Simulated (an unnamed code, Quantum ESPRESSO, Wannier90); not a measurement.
# straight Re chain, spacing 2.43 Å: Wannier functions and conductance, part 6 of 6

How many channels does the wire offer, and does a small Wannier basis get them right? The wire: straight Re chain, spacing 2.43 Å.

Quantum ESPRESSO 7.5 and Wannier90 3.1.0; plane-wave DFT, PBEsol, GBRV ultrasoft pseudopotentials; cross-check by the unnamed code with PAW datasets.

So far. Step 9 (Localisation, bands and conductance): Disentanglement stopped at its cap on iterations, so these spreads are not final. Step 9 (Localisation, bands and conductance): At least 1 of the functions sits far from every atom, off the bonds: the outer window has let in states of the vacuum, so the basis is not the atomic one that was projected.

## 13. The same in the unnamed code

As a check, the same structure is run in the unnamed code.

Level of this step: plane-wave DFT, PBEsol, unnamed-code PAW (unnamed code).

System of this step: straight Re chain, spacing 2.43 Å, 2 periods. The cell holds 2 atoms: 2 Re. Its edges and angles: a = 8.000 Å, b = 8.000 Å, c = 4.860 Å, α = 90.0°, β = 90.0°, γ = 90.0°. Vacuum lies along a and b. The structure's axis is c.

File input.yaml:

```yaml
crystal:
  lattice:
    - [8.0, 0.0, 0.0]
    - [0.0, 8.0, 0.0]
    - [0.0, 0.0, 4.86]
  atoms:
    - { symbol: Re, position: [0.0, 0.0, 0.0] }
    - { symbol: Re, position: [0.0, 0.0, 0.5] }
kpoints:
  mp_grid: { grid: [1, 1, 14] }
hamiltonian:
  xc: pbesol
scf:
  occupations: { method: fermi_dirac, width: 0.05 }
  convergence: { dr2_threshold: 1.0e-08 }
output:
  transmission:
    leads: [[0, 0]]
    e_range: [-4.0, 2.0]
    de: 0.05
    kmesh: [1, 1]
    reduced_basis: true
```

The run is started by

```console
dft run input.yaml --threads 4 --pin off --max-ram 12288MiB --backend cpu --events-out ev --progress --plain --runs-dir out
```

Numbers of over 12 decimals in the logs are rounded to 6 here.

The log of the run:

```text
Engine: dft, x86_64-unknown-linux-gnu
Pseudopotentials: kind: paw
Pseudopotential: Re, paw, valence charge 15, recommended cutoff 420 eV (normal), Re.paw
Functional definition: PBEsol
  exchange = pbesol_x
  correlation = pbesol_c
Crystal: 2 atoms, lattice volume = 311.040 Å³
Basis set: ecut = 420 eV, 6057 PW (Γ)
Bands: 19, of which v1, the nominal top of the filled ones, is band 15 counted from 1 (14 counted from 0)
Symmetry: 32 space group operations
Space group: P4/mmm (ITA 123), of the structure as read, at distance tolerance 6.8e-5 Å
k-points: 8 of 14
Non-local potential: Re, projectors of the file, l = 0: 3, l = 1: 2, l = 2: 2, l = 3: 1
PAW form: soft (Blöchl's): semilocal exchange-correlation on the pseudo side does not see the compensation charge
PAW frozen core: Re, regenerated for the run's functional, and the local potential with it (the file was generated under x = pbe(κ = 0.804, μ = 0.219515), c = pbe(β = 0.066725))
PAW one-centre angular grid: Re, 590 points (default); XC on 64 Gauss nodes
Initial density: superposition of atomic densities (neutral atoms: chi_scale 0, normalization atom), corrected by the library's trained network
Initial wavefunctions: pseudopotential atomic-orbital guess
Functional: x = pbesol(κ = 0.804, μ = 0.123457), c = pbesol(β = 0.046)
SCF iter   1: F=—  HF=-21461.983867 eV  |F-HF|=—  |Δ(HF+E_count)|=         —  Δρ=4.73e-3  dr2=2.96e-2  ethr=1.77e-3  ⟨swp⟩=6.0  Hψ=1571  notcnv=0
automatic band count: the SCF goes on with 23 bands, as 19 were too few: the levels above may hold too much charge
preconditioner: auto → LDOS  [metal: Δε(μ)=0.071 eV  Ē_g=4.146 eV  σ=0.050 eV  W_gap=0.33  n_scr=38 (ndim 8)  ℏωp=7.9 eV  f_vac=0.666  D(μ)=5.20/eV (n_scr^D=30)  β→1.0]
SCF iter   2: F=—  HF=-21462.024420 eV  |F-HF|=—  |Δ(HF+E_count)|=   4.06e-2  Δρ=9.16e-4  dr2=2.32e-3  ethr=9.87e-5  ⟨swp⟩=3.6  Hψ=420  notcnv=0  defer=5
SCF iter   3: F=—  HF=-21462.024357 eV  |F-HF|=—  |Δ(HF+E_count)|=   6.33e-5  Δρ=2.13e-4  dr2=1.77e-4  ethr=7.74e-6  ⟨swp⟩=2.4  Hψ=323  notcnv=0  defer=5
SCF iter   4: F=—  HF=-21462.024324 eV  |F-HF|=—  |Δ(HF+E_count)|=   3.32e-5  Δρ=3.47e-5  dr2=5.36e-6  ethr=5.92e-7  ⟨swp⟩=2.9  Hψ=329  notcnv=0  defer=5
SCF iter   5: F=—  HF=-21462.024432 eV  |F-HF|=—  |Δ(HF+E_count)|=   1.08e-4  Δρ=1.65e-5  dr2=1.18e-6  ethr=1.79e-8  ⟨swp⟩=2.2  Hψ=269  notcnv=0  defer=5
SCF iter   6: F=—  HF=-21462.024432 eV  |F-HF|=—  |Δ(HF+E_count)|=   1.27e-7  Δρ=3.78e-6  dr2=1.12e-7  ethr=3.93e-9  ⟨swp⟩=2.5  Hψ=255  notcnv=0  defer=5
SCF iter   7: F=-21462.024432 eV  HF=-21462.024432 eV  |F-HF|=3.75e-10  |Δ(HF+E_count)|=   1.00e-9  Δρ=4.87e-7  dr2=1.56e-9  ethr=3.33e-11  ⟨swp⟩=3.6  Hψ=545  notcnv=0
the search or the solves at the SCF's close seem to have found levels that the self-consistency loop had missed (the run counts 1). By its estimate they hold under 1e-12 electrons; where the run keeps them, the occupations were computed again with them
SCF 1 converged in 7 iterations: F = -21462.024432 eV  dr2 = 1.56e-9
  greatest PAW one-centre occupation: 0.999 electrons in one spin orbital (limit 2), on the Re atom at site 1 (counted from 0), in its partial waves of l = 0
transmission: 6 of 36 steps passed
transmission: 12 of 36 steps passed
[...]
transmission: 36 of 36 steps passed
SCF converged after 7 iterations
Free energy (F): -21462.024432 eV
Harris-Foulkes:  -21462.024432 eV  (|F-HF|=3.75e-10)
Internal energy: -21461.984292 eV  (E = F + TS)
E sigma→0 (E₀):  -21462.004362 eV
Entropy (-TS):   -0.040140 eV (-20.070 meV/atom)
Fermi energy:    -2.365835 eV
--- Per-component energies (eV) ---
  E_band       = -910.857666
  E_kinetic    = 1061.907782
  E_local      = -7118.831771  (includes V_loc(G=0)·N_el)
  E_nonlocal   = 116.130681
  E_hartree    = 2955.281831
  E_xc         = -785.589472
  E_vxc        = -586.216514  (∫ρ·V_xc dr)
  E_paw        = -17064.927385  (= ΣΔE_a)
  E_vpaw       = -294.407973  (= ΣTr[D̂ρ^β])
  E_aug_tail   = -0.000159  (compensation charges beyond the density's cutoff)
  E_ewald      = -626.422324
  E_core_change = 0.466523  (= ΣΔE_core)
  E_smearing   = -0.040140  (= −TS)
  E_closure    = -0.000000  (closes the sum)
  Σ components = -21462.024432   (vs F -21462.024432, Δ=0.00e0)
--- Band table (eV; the first three rows and the last of 8) ---
  k-point 0: bands = [... 11 lower, -4.1813, -3.1947, -3.1868, -1.6411, -1.6404, -1.0900, 0.0815, 0.0815, ... 4 higher]
  k-point 1: bands = [... 11 lower, -4.1542, -3.1782, -3.1704, -1.6646, -1.6637, -1.1592, -0.0995, -0.0995, ... 4 higher]
  k-point 2: bands = [... 11 lower, -4.0730, -3.1293, -3.1217, -1.7330, -1.7319, -1.3539, -0.5098, -0.5098, ... 4 higher]
  k-point 7: bands = [... 11 lower, -3.3033, -3.3033, -3.3033, -2.7968, -2.7968, -2.4868, -2.4868, -2.4825, ... 4 higher]
--- Transmission ---
  basis      : 561 plane waves across, 6 finite elements along
  points     : 1, standing for a mesh of 1 x 1
  energies   : 121 from -4.000000 to 2.000000 eV about the Fermi level, 0.050000 eV apart; the leads are filled to 0.000000 eV, and channels, transmission and decay are at 0.000000 eV
  crystal 0  : Re2, at the sites [0, 0], period 4.8600 Å: whole cells are its period
    offset         : up to 0.0000 Å between an atom of the period and one for which it stands
    channels       : 6.000000e0 a spin
    conductance    : none, the energies end too early or step too widely for 300 K: set another output.transmission.e_range or a lower de, or, where they end at an eighth of basis.ecutwfc, a higher one
```

Elapsed: 23 s, on 4 threads of Intel Xeon at 2.80GHz (Skylake/Cascade Lake), shared host; peak memory 0.65 GiB.

This step gave:

```
free energy                                : -21462.0244 eV
energy at zero smearing                    : -21462.0044 eV
smearing term TS                           : 0.04014 eV
Fermi energy                               : -2.366 eV
symmetry operations                        : 32
lead channels at the Fermi level, one spin : 6
```

Per spin. Open channels against energy, zero at the Fermi level:

```
energy (eV)  open channels
    -4.0000              1
    -3.7500              1
    -3.5000              1
    -3.2500              1
    -3.0000              1
    -2.7500              3
    -2.5000              3
    -2.2500              3
    -2.0000              3
    -1.7500              4
    -1.5000              4
    -1.2500              4
    -1.0000              4
    -0.7500              6
    -0.5000              6
    -0.2500              6
     0.0000              6
     0.2500              6
     0.5000              6
     0.7500              4
     1.0000              4
     1.2500              4
     1.5000              3
     1.7500              3
     2.0000              3
```

## 14. By hand

6 channels × 77.48 µS = 465 µS, a two-terminal resistance of 12.906/6 = 2.15 kΩ whatever the wire's length, as long as nothing scatters.

## 15. Outcome

```yaml
open_channels_at_the_fermi_level_per_spin: 6
total_spread: 12.9 Å²
gauge_invariant_spread: 10.5 Å²
largest_band_misfit_in_the_frozen_window: 0.0326 eV
channels_at_the_fermi_level_by_dft: 6
```

What this shows: The wire offers 6 channels per spin at the Fermi level. Between -4 and 1.5 eV the channel count from Wannier functions equals that from the unnamed code's layer matching at 99 % of the energies; outside the frozen window the Wannier bands are not held to the plane-wave ones. Each plane-wave level in the frozen window has a Wannier level within 0.04 eV; this test doesn't see extra bands that a model may add. Disentanglement stopped at its cap on iterations, so the spreads are not final; the frozen states are kept all the same. At least one function lies in the vacuum, so the spreads don't describe atomic orbitals, though the frozen bands are still reproduced. The wire is perfect, so the conductance only counts bands: each channel, with its partner of the other spin, carries G₀ = 2e²/h. It was run without spin polarisation, which was not tested. Spin-orbit coupling is left out; depending on the atoms that carry the levels of interest, it can split and shift them by tenths of an eV to an eV or more.

[Logs are printed without paths, hosts, clocks, repeated set-up lines and the standing remarks that a program may print on its own settings, such as how far it seeks lower states.]

[Hosts, paths, dates, database ids (printed as entryN), source tags and the programs' standing remarks are cut or masked in the printed files.]

[Maps of the electrostatic potential energy from the unnamed code leave out the sawtooth potential of an applied field or a dipole correction, so their vacuum need not be flat; planar profiles and work functions include it.]
